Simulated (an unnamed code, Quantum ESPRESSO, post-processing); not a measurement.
Computed results, one entry a study.

## Rh chain with one Pt atom in line: ballistic transmission

The cell holds 15 atoms: 14 Rh and 1 Pt. Its edges and angles: a = 7.500 Å, b = 7.500 Å, c = 34.600 Å, α = 90.0°, β = 90.0°, γ = 90.0°. Regions: left lead, 7 atoms (7 Rh); channel, 1 atom (1 Pt); right lead, 7 atoms (7 Rh). Vacuum lies along a and b. The structure is stacked along c, and the current runs across the ab planes.

```
method                                                     : plane-wave DFT, PBE, GBRV ultrasoft pseudopotentials (and 3 further levels or steps)
program                                                    : Quantum ESPRESSO 7.5, the unnamed code and post-processing
settings of one run                                        : cutoff 34 Ry, smearing, Marzari-Vanderbilt smearing, smearing width 0.01 Ry, SCF threshold 1.00e-7 Ry, gbrv-pbe-1.5 potentials, 1×1×3 k-mesh, mpi ranks 4, pools 1, omp threads 1
notes                                                      : The program’s warnings: large negative density. pwcond’s lead, cut out of the junction cell, has fewer channels than the unnamed code’s near 0.7 eV, so its T is in doubt there. The geometry is as built, not relaxed, and the leads are short. The chain ran without spin polarisation; chains of d metals can be magnetic. Spin-orbit coupling is left out; depending on the atoms that carry the levels of interest, it can split and shift them by tenths of an eV to an eV or more.
conductance from T at the Fermi level, a cell (G₀ = 2e²/h) : 3.54 G₀
lead channels per spin                                     : 4.00
the same conductance by unnamed                            : 3.52 G₀
```

The junction conducts 3.54 G₀ a cell at the Fermi level (PBE, GBRV ultrasoft). At the Fermi level the junction passes 88 % of what the leads offer.

Measured cost of this study's runs, whether or not they are used above (PBE, PtRh14, 15 atoms), on shared hosts:

| program | run | k-mesh | cutoff | hardware | wall time |
| --- | --- | --- | --- | --- | --- |
| unnamed code | SCF and transmission | 1×1×4 | 420 eV | 4 threads of Arm Neoverse V2 | 65 s |

Each time is that of one step. Some steps read the files of earlier runs, which need not all be listed here.

[Logs are printed without paths, hosts, clocks, repeated set-up lines and the standing remarks that a program may print on its own settings, such as how far it seeks lower states.]

[Hosts, paths, dates, database ids (printed as entryN), source tags and the programs' standing remarks are cut or masked in the printed files.]

[Maps of the electrostatic potential energy from the unnamed code leave out the sawtooth potential of an applied field or a dipole correction, so their vacuum need not be flat; planar profiles and work functions include it.]
